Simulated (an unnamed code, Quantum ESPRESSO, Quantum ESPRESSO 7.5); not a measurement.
# 1T-CaF2, 1 layer: biaxial strain by an ASE script

Wanted: deformation of the bands of 1T-CaF2, 1 layer, driven from Python.

Main program and level: Quantum ESPRESSO 7.5; plane-wave DFT, PBE, GBRV ultrasoft pseudopotentials (geometry by the unnamed code with PAW datasets; geometry under PBE).

### 1. Starting point

The cell holds 3 atoms: 2 F and 1 Ca. Cell: a = 3.580 Å, b = 3.580 Å, c = 16.838 Å, α = 90.0°, β = 90.0°, γ = 120.0°. It derives from CaF2. Vacuum lies along c.

This sheet is a model structure: its symmetry is held, and its stability is not tested here.

### 2. Geometry from the unnamed code

A relaxation in the unnamed code fixes the structure of this slab for the runs on it.

File input.yaml:

```yaml
crystal:
  lattice:
    - [3.58, 0.0, 0.0]
    - [-1.79, 3.1003709455, 0.0]
    - [0.0, 0.0, 16.8379452295]
  atoms:
    - { symbol: F, position: [0.6666666667, 0.3333333333, 0.4454225203] }
    - { symbol: Ca, position: [0.0, 0.0, 0.5] }
    - { symbol: F, position: [0.3333333333, 0.6666666667, 0.5545774797] }
kpoints:
  mp_grid: { grid: [12, 12, 1] }
hamiltonian:
  xc: pbe
scf:
  occupations: { method: fermi_dirac, width: 0.05 }
  convergence: { dr2_threshold: 1.0e-08 }
efield:
  axis: 3
  dipole_correction: true
  ramp_position: 0.97
  ramp_width: 0.04
relax:
  f_tol: 0.01
  cell: { fix: [c, alpha, beta] }
output:
  write_potential: true
  write_density: true
  volumetric_format: npy
```

The run is started by

```console
$ dft run input.yaml --threads 2 --pin off --max-ram 4096MiB --backend cpu --events-out ev --progress --plain --runs-dir out
```

Numbers of over 12 decimals in the logs are rounded to 6 here.

Output:

```text
Warning: relax.cell: scf.convergence.dr2_threshold = 1e-8 eV is looser than the 3e-10 eV advised for a relaxation that steers and ends on the stress (1e-10 eV for each atom of the cell: 3). What an SCF threshold leaves in a stress goes as its square root, and in the free energy as the threshold itself, and one threshold admits the most on a small cell: [figures from the program's tests cut] Set scf.convergence.dr2_threshold to 3e-10 eV or tighter. The threshold is an SCF's pass mark: one that does not reach it within its budget of iterations ends unconverged, or closes short of it on a stop that the run arms, and scf.convergence.dr2_threshold's page says what that costs each kind of run
Engine: dft, x86_64-unknown-linux-gnu
Pseudopotentials: kind: paw
Pseudopotential: F, paw, valence charge 7, recommended cutoff 420 eV (normal), F.paw
Pseudopotential: Ca, paw, valence charge 10, recommended cutoff 420 eV (normal), Ca.paw
Functional definition: PBE
  parameter kappa = 0.804
  parameter beta = 0.066725
  exchange = pbe_x(kappa = kappa, mu = beta*pi^2/3)
  correlation = pbe_c(beta = beta)
Crystal: 3 atoms, lattice volume = 186.890 Å³
Basis set: ecut = 420 eV, 3603 PW (Γ), exchange–correlation on 48×48×240 points (8 copies of the dense FFT grid, shifted against one another)
Bands: 16, of which v1, the nominal top of the filled ones, is band 12 counted from 1 (11 counted from 0)
Symmetry: 6 space group operations
k-points: 19 of 144 (time reversal used)
Non-local potential: F, projectors of the file, l = 0: 2, l = 1: 2, l = 2: 1
Non-local potential: Ca, projectors of the file, l = 0: 3, l = 1: 2, l = 2: 2
PAW form: soft (Blöchl's): semilocal exchange-correlation on the pseudo side does not see the compensation charge
PAW one-centre angular grid: F, 110 points (default); XC on 64 Gauss nodes
PAW one-centre angular grid: Ca, 110 points (default); XC on 64 Gauss nodes
Initial density: superposition of atomic densities (neutral atoms: chi_scale 0, normalization atom), corrected by the library's trained network
Initial wavefunctions: pseudopotential atomic-orbital guess
Functional: x = pbe(κ = 0.804, μ = 0.219515), c = pbe(β = 0.066725)
SCF iter   1: F=—  HF=-3439.385395 eV  |F-HF|=—  |Δ(HF+E_count)|=         —  Δρ=8.17e-4  dr2=3.43e-3  ethr=1.77e-3  p=0.000 e·Å  D=1.37e-4 V/Å  ΔV_dip=-0.00 eV  dr2_dipole=9.35e-9  V_vac-E_F(+/−)=4.78/4.79 eV  ⟨swp⟩=9.3  Hψ=2280  notcnv=0
efield: sawtooth ramp at fractional position 0.9700 (set: `efield.ramp_position`, or a place that a band, a saddle search or an elastic batch's reference lends), width 0.0400; the density the first Hamiltonian is built on has a dipole p = 0.000 e·Å; the dipole correction subtracts the counter field D = 1.37e-4 V/Å, which shifts the + side's vacuum level by -0.00 eV against the − side's; the planar-averaged density in the ramp window peaks in size at 5.0e-6 e/Å³
preconditioner: auto → none  [insulator: Δε(μ)=7.151 eV  Ē_g=17.768 eV  σ=0.050 eV  W_gap=1.00  n_scr=10 (ndim 8)  ℏωp=12.7 eV  f_vac=0.744  D(μ)=0.00/eV (n_scr^D=0)  ε∞_Penn≈1.5]
SCF iter   2: F=—  HF=-3439.386973 eV  |F-HF|=—  |Δ(HF+E_count)|=   1.58e-3  Δρ=9.87e-4  dr2=1.45e-3  ethr=1.43e-5  p=0.000 e·Å  D=6.94e-5 V/Å  ΔV_dip=-0.00 eV  dr2_dipole=4.17e-9  V_vac-E_F(+/−)=4.91/4.91 eV  ⟨swp⟩=2.1  Hψ=747  notcnv=0
SCF iter   3: F=—  HF=-3439.386916 eV  |F-HF|=—  |Δ(HF+E_count)|=   5.77e-5  Δρ=3.22e-4  dr2=1.81e-4  ethr=6.03e-6  p=0.000 e·Å  D=3.42e-5 V/Å  ΔV_dip=-0.00 eV  dr2_dipole=5.97e-10  V_vac-E_F(+/−)=4.98/4.99 eV  ⟨swp⟩=2.1  Hψ=538  notcnv=0
SCF iter   4: F=—  HF=-3439.387108 eV  |F-HF|=—  |Δ(HF+E_count)|=   1.92e-4  Δρ=1.56e-4  dr2=4.84e-5  ethr=7.56e-7  p=0.000 e·Å  D=1.48e-5 V/Å  ΔV_dip=-0.00 eV  dr2_dipole=9.09e-11  V_vac-E_F(+/−)=5.02/5.02 eV  ⟨swp⟩=2.1  Hψ=462  notcnv=0
SCF iter   5: F=—  HF=-3439.387214 eV  |F-HF|=—  |Δ(HF+E_count)|=   1.06e-4  Δρ=5.18e-5  dr2=4.46e-6  ethr=2.02e-7  p=0.000 e·Å  D=3.62e-6 V/Å  ΔV_dip=-0.00 eV  dr2_dipole=1.37e-12  V_vac-E_F(+/−)=5.05/5.05 eV  ⟨swp⟩=2.0  Hψ=472  notcnv=0
SCF iter   6: F=—  HF=-3439.387252 eV  |F-HF|=—  |Δ(HF+E_count)|=   3.72e-5  Δρ=5.26e-6  dr2=5.81e-8  ethr=1.86e-8  p=0.000 e·Å  D=1.66e-6 V/Å  ΔV_dip=-0.00 eV  dr2_dipole=6.32e-12  V_vac-E_F(+/−)=5.06/5.06 eV  ⟨swp⟩=2.0  Hψ=536  notcnv=0
SCF iter   7: F=—  HF=-3439.387252 eV  |F-HF|=—  |Δ(HF+E_count)|=   3.68e-7  Δρ=3.24e-6  dr2=1.28e-8  ethr=4.17e-11  p=-0.000 e·Å  D=-2.78e-6 V/Å  ΔV_dip=0.00 eV  dr2_dipole=1.04e-10  V_vac-E_F(+/−)=5.07/5.07 eV  ⟨swp⟩=9.3  Hψ=1974  notcnv=0
SCF iter   8: F=-3439.387252 eV  HF=-3439.387252 eV  |F-HF|=6.98e-10  |Δ(HF+E_count)|=   3.18e-9  Δρ=8.80e-7  dr2=7.79e-10  ethr=4.17e-11  p=0.000 e·Å  D=2.01e-6 V/Å  ΔV_dip=-0.00 eV  dr2_dipole=8.58e-12  V_vac-E_F(+/−)=5.07/5.07 eV  ⟨swp⟩=8.2  Hψ=1806  notcnv=0
SCF 1 converged in 8 iterations: F = -3439.387252 eV  dr2 = 7.79e-10
  greatest PAW one-centre occupation: 0.995 electrons in one spin orbital (limit 2), on the Ca atom at site 1 (counted from 0), in its partial waves of l = 0
relax step   1: F+E_penalty+E_count = -3439.38725186 eV  Δ(F+E_penalty+E_count) = +0.000e0 eV  max|allowed force component| = 3.165e-1 eV/Å  Δτ_max = 0.0000 Å  P = +0.713 GPa  Ω = 186.890 Å³  fix = [c, alpha, beta]  reactions: c +0.494 GPa  (8 SCF iters, accepted)
Crystal: 3 atoms, lattice volume = 187.668 Å³
Initial density: handed on by an earlier stage of this run
Initial wavefunctions: those handed on with the density
iter 1 solved again at ethr=8.89e-5 eV; its pass at ethr=3.10e-3 eV (dr2=2.13e-2 eV) is discarded
SCF iter   1: F=—  HF=-3439.414359 eV  |F-HF|=—  |Δ(HF+E_count)|=         —  Δρ=2.45e-3  dr2=2.14e-2  ethr=8.89e-5  p=0.000 e·Å  D=2.89e-6 V/Å  ΔV_dip=-0.00 eV  dr2_dipole=2.25e-11  V_vac-E_F(+/−)=5.03/5.03 eV  ⟨swp⟩=1.1  Hψ=1981  notcnv=0
efield: sawtooth ramp at fractional position 0.9700 (set: `efield.ramp_position`, or a place that a band, a saddle search or an elastic batch's reference lends), width 0.0400; the density the first Hamiltonian is built on has a dipole p = 0.000 e·Å; the dipole correction subtracts the counter field D = 2.89e-6 V/Å, which shifts the + side's vacuum level by -0.00 eV against the − side's; the planar-averaged density in the ramp window peaks in size at 1.0e-6 e/Å³
preconditioner: auto → none  [insulator: Δε(μ)=7.053 eV  Ē_g=17.668 eV  σ=0.050 eV  W_gap=1.00  n_scr=10 (ndim 8)  ℏωp=12.7 eV  f_vac=0.740  D(μ)=0.00/eV (n_scr^D=0)  ε∞_Penn≈1.5]
[...]
relax step   4: F+E_penalty+E_count = -3439.40405726 eV  Δ(F+E_penalty+E_count) = +3.698e-4 eV  max|allowed force component| = 3.161e-4 eV/Å  Δτ_max = 0.0034 Å  P = -0.006 GPa  Ω = 189.714 Å³  energy of the carried Pulay correction = -2.214e-3 eV  fix = [c, alpha, beta]  reactions: c -0.021 GPa  (5 SCF iters, accepted)
Basis set: ecut = 420 eV, 3681 PW (Γ), exchange–correlation on 50×50×240 points (8 copies of the dense FFT grid, shifted against one another)
Initial wavefunctions: pseudopotential atomic-orbital guess (no wavefunctions were taken with the density)
iter 1 solved again at ethr=1.52e-6 eV; its pass at ethr=3.10e-3 eV (dr2=3.64e-4 eV) is discarded
SCF iter   1: F=—  HF=-3439.406413 eV  |F-HF|=—  |Δ(HF+E_count)|=         —  Δρ=8.67e-5  dr2=2.04e-6  ethr=1.52e-6  p=0.000 e·Å  D=1.83e-6 V/Å  ΔV_dip=-0.00 eV  dr2_dipole=7.10e-15  V_vac-E_F(+/−)=5.17/5.17 eV  ⟨swp⟩=3.4  Hψ=3137  notcnv=0
efield: sawtooth ramp at fractional position 0.9700 (set: `efield.ramp_position`, or a place that a band, a saddle search or an elastic batch's reference lends), width 0.0400; the density the first Hamiltonian is built on has a dipole p = 0.000 e·Å; the dipole correction subtracts the counter field D = 1.83e-6 V/Å, which shifts the + side's vacuum level by -0.00 eV against the − side's; the planar-averaged density in the ramp window peaks in size at 1.9e-7 e/Å³
preconditioner: auto → none  [insulator: Δε(μ)=7.087 eV  Ē_g=17.666 eV  σ=0.050 eV  W_gap=1.00  n_scr=10 (ndim 8)  ℏωp=12.6 eV  f_vac=0.740  D(μ)=0.00/eV (n_scr^D=0)  ε∞_Penn≈1.5]
SCF iter   2: F=—  HF=-3439.406535 eV  |F-HF|=—  |Δ(HF+E_count)|=   1.22e-4  Δρ=3.82e-5  dr2=8.58e-7  ethr=8.50e-9  p=0.000 e·Å  D=1.78e-6 V/Å  ΔV_dip=-0.00 eV  dr2_dipole=4.64e-17  V_vac-E_F(+/−)=5.17/5.17 eV  ⟨swp⟩=2.1  Hψ=515  notcnv=0
SCF iter   3: F=—  HF=-3439.406571 eV  |F-HF|=—  |Δ(HF+E_count)|=   3.61e-5  Δρ=2.20e-5  dr2=1.86e-7  ethr=3.57e-9  p=0.000 e·Å  D=1.77e-6 V/Å  ΔV_dip=-0.00 eV  dr2_dipole=1.98e-15  V_vac-E_F(+/−)=5.17/5.17 eV  ⟨swp⟩=2.0  Hψ=418  notcnv=0
iter 4 met the thresholds in force, and the SCF goes on: an eigenvalue changes by 3.52 meV, over its tolerance of 3.16 meV (output.eigenvalues, Limitations)
SCF iter   4: F=-3439.406592 eV  HF=-3439.406591 eV  |F-HF|=5.25e-7  |Δ(HF+E_count)|=   1.99e-5  Δρ=1.58e-6  dr2=1.20e-9  ethr=4.17e-11  p=0.000 e·Å  D=1.81e-6 V/Å  ΔV_dip=-0.00 eV  dr2_dipole=7.38e-15  V_vac-E_F(+/−)=5.17/5.17 eV  ⟨swp⟩=11.2  Hψ=2528  notcnv=0
iter 5 met the thresholds in force, and the SCF goes on: an eigenvalue changes by 5.51 meV, over its tolerance of 3.16 meV (output.eigenvalues, Limitations)
SCF iter   5: F=-3439.406592 eV  HF=-3439.406592 eV  |F-HF|=2.43e-8  |Δ(HF+E_count)|=   5.01e-7  Δρ=2.84e-7  dr2=4.13e-11  ethr=5.02e-12  p=0.000 e·Å  D=1.69e-6 V/Å  ΔV_dip=-0.00 eV  dr2_dipole=2.09e-14  V_vac-E_F(+/−)=5.17/5.17 eV  ⟨swp⟩=5.8  Hψ=1878  notcnv=0
Mixer restart at iter 5: flushing history
SCF iter   6: F=-3439.406592 eV  HF=-3439.406592 eV  |F-HF|=5.28e-11  |Δ(HF+E_count)|=   2.43e-8  Δρ=2.07e-7  dr2=5.08e-11  ethr=1.00e-12  p=0.000 e·Å  D=1.89e-6 V/Å  ΔV_dip=-0.00 eV  dr2_dipole=6.95e-14  V_vac-E_F(+/−)=5.17/5.17 eV  ⟨swp⟩=5.4  Hψ=1639  notcnv=0
SCF 5 converged in 6 iterations: F = -3439.406592 eV  dr2 = 5.08e-11
relax step   5: F+E_penalty+E_count = -3439.40659169 eV  Δ(F+E_penalty+E_count) = -2.534e-3 eV  max|allowed force component| = 4.235e-4 eV/Å  Δτ_max = 0.0000 Å  P = +0.022 GPa  Ω = 189.714 Å³  fix = [c, alpha, beta]  reactions: c -0.000 GPa  stress off target by 3.31e-2 GPa on what of the cell is left free  SCF on the basis re-selected at this cell (its energy is not comparable with the rows above)  (6 SCF iters)
basis re-selected at this cell: Δ(F+E_penalty+E_count) = -2.534e-3 eV, ΔP = +0.028 GPa vs the last step (what re-selecting the basis moved, of the pressure what is left beyond the Pulay correction that the steps carried, after the strain that the cell walked since its last selection, with what the two solves' SCF thresholds leave and, on support functions, any second-order correction that the steps lacked; it is no measure of the basis error at this ecutwfc). The dense FFT grid was sized anew with the basis: this SCF ran on 25×25×120 points, the steps before it on 24×24×120, so part of this shift can come from that change (see relax.cell in the input reference). [rest of the remark cut]
WARN: The output density's exchange-correlation potential varies sharply where the density is thin. Do not read a vacuum level from v_tot or v_xc, or from such a field of the output density. On a cell that repeats whose density bears no net charge and no dipole along the vacuum's axis use v_es (v_loc + v_h of the components); under efield.dipole_correction with no amplitude use v_es + v_field, which holds any externa [...]
SCF converged after 6 iterations
an eigenvalue changed by more than its tolerance at an iteration that met the thresholds in force, so the SCF went on 2 times, its first undamped step at iteration 5: the last check found none over its tolerance
Free energy (F): -3439.406592 eV
Harris-Foulkes:  -3439.406592 eV  (|F-HF|=5.28e-11)
Internal energy: -3439.406592 eV  (E = F + TS)
E sigma→0 (E₀):  -3439.406592 eV
Fermi energy:    -2.603953 eV
Dipole field:    D = 0.000002 V/Å  (p = 0.000002 e·Å, saw-weighted, corrected)
Work function:   Φ+ = 5.1695 eV   Φ− = 5.1696 eV
Levels:          The Fermi level and band energies are counted from a zero that moves with the ramp; work functions are not
--- Per-component energies (eV) ---
  E_band       = -407.861726
  E_kinetic    = 692.764587
  E_local      = -10698.400291  (includes V_loc(G=0)·N_el)
  E_nonlocal   = 210.055254
  E_hartree    = 4981.106310
  E_xc         = -298.535308
  E_vxc        = -377.881869  (∫ρ·V_xc dr)
  E_paw        = -1259.383850  (= ΣΔE_a)
  E_vpaw       = -196.615865  (= ΣTr[D̂ρ^β])
  E_aug_tail   = 0.004113  (compensation charges beyond the density's cutoff)
  E_efield     = 0.000000  (sawtooth field / dipole correction)
  E_vefield    = -0.000006  (∫n·V_field dr)
  E_ewald      = 2932.982594
  E_smearing   = -0.000000  (= −TS)
  E_closure    = 0.000000  (closes the sum)
  Σ components = -3439.406592   (vs F -3439.406592, Δ=0.00e0)
--- Forces (eV/Å), atoms counted from 1 ---
  atom   1  F      0.00000000    -0.00000000    -0.00041045
  atom   2  Ca     0.00000000     0.00000000    -0.00001267
  atom   3  F      0.00000000     0.00000000     0.00042369
  max |Σ_I F_I| component: 5.74e-7 eV/Å
--- Stress (GPa, compression-positive) ---
        0.033143       0.000000       0.000000
        0.000000       0.033143      -0.000000
       -0.000000      -0.000000      -0.000072
  P = ⅓ Tr σ = 0.0221 GPa (0.221 kbar)
--- Band table (eV; the first three rows and the last of 19) ---
  k-point 0: bands = [... 8 lower, -7.3814, -6.4198, -6.4106, -6.4106, 0.8473, 1.9034, 2.6859, 3.1485]
  k-point 1: bands = [... 8 lower, -7.3710, -6.4686, -6.4315, -6.3885, 0.9846, 1.9783, 2.7944, 3.0749]
  k-point 2: bands = [... 8 lower, -7.3597, -6.5910, -6.4903, -6.3194, 1.3584, 2.1878, 2.9542, 3.1097]
  k-point 18: bands = [... 8 lower, -7.3058, -6.5392, -6.4995, -6.4995, 2.7424, 3.0252, 3.0252, 4.5026]
--- Relaxed structure (4 steps of the walk, 4 accepted, 1 SCFs on fresh bases) ---
  F+E_penalty+E_count = -3439.40659169 eV   max|allowed force component| = 4.235e-4 eV/Å   (the final SCF, on the basis selected at the relaxed cell)
  cell:  # Å, volume = 189.7144 Å³
    - [3.606951, 0, 0]
    - [-1.803475, 3.123711, 0]
    - [0, 0, 16.8379452295]
  atoms:
    - { symbol: F, position: [0.666667, 0.333333, 0.443151] }
    - { symbol: Ca, position: [0, 0, 0.500000] }
    - { symbol: F, position: [0.333333, 0.666667, 0.556849] }
```

Elapsed: 9.1 s, on 2 threads of Intel Xeon Platinum 8375C at 2.90GHz (Ice Lake), shared host; peak memory 0.47 GiB.

Relaxation path:

```
step  energy less that of the first step (eV)  largest force component (eV/Å)  pressure (GPa)  volume (Å³)
   1                                   0.0000                          0.3165            0.71       186.89
   2                                  -0.0169                          0.0198            0.12       187.67
   3                                  -0.0172                          0.0012            0.04       189.04
   4                                  -0.0168                          0.0003           -0.01       189.71
  5*                                  -0.0193                          0.0004            0.02       189.71
```

Relaxation steps marked * repeat the geometry before them on a plane-wave basis chosen anew for their cell, so energy and pressure can jump there.

```
cell as run  before  after  change
      a (Å)   3.580  3.607  +0.8 %
      b (Å)   3.580  3.607  +0.8 %
```

The atoms that moved most (Å, along periodic axes as changes of fractional coordinates times the final cell, across vacuum about the mean position):

```
atom     dx     dy      dz  length
  F1  0.000  0.000  -0.038   0.038
  F3  0.000  0.000   0.038   0.038
```

Final coordinates:

```cif
data_structure
_symmetry_space_group_name_H-M 'P 1'
_symmetry_Int_Tables_number 1
_cell_length_a 3.6070
_cell_length_b 3.6070
_cell_length_c 16.8379
_cell_angle_alpha 90.000
_cell_angle_beta 90.000
_cell_angle_gamma 120.000
_cell_volume 189.71
loop_
_atom_site_label
_atom_site_type_symbol
_atom_site_fract_x
_atom_site_fract_y
_atom_site_fract_z
_atom_site_occupancy
F1 F 0.66667 0.33333 0.44315 1
Ca2 Ca 0.00000 0.00000 0.50000 1
F3 F 0.33333 0.66667 0.55685 1
```

This step gave:

| Property | Result |
| --- | --- |
| free energy | -3439.4066 eV |
| Fermi energy | -2.604 eV |
| gap by band count | 7.086 eV |
| symmetry operations | 6 |
| dipole along the normal | 1.60e-6 e·Å |
| vacuum level at the upper face over a Fermi level inside the gap | 5.170 eV |
| vacuum level at the lower face over a Fermi level inside the gap | 5.170 eV |

(Part 1 of 2 ends here.)

[Logs are printed without paths, hosts, clocks, repeated set-up lines and the standing remarks that a program may print on its own settings, such as how far it seeks lower states.]

[Hosts, paths, dates, database ids (printed as entryN), source tags and the programs' standing remarks are cut or masked in the printed files.]

[Maps of the electrostatic potential energy from the unnamed code leave out the sawtooth potential of an applied field or a dipole correction, so their vacuum need not be flat; planar profiles and work functions include it.]
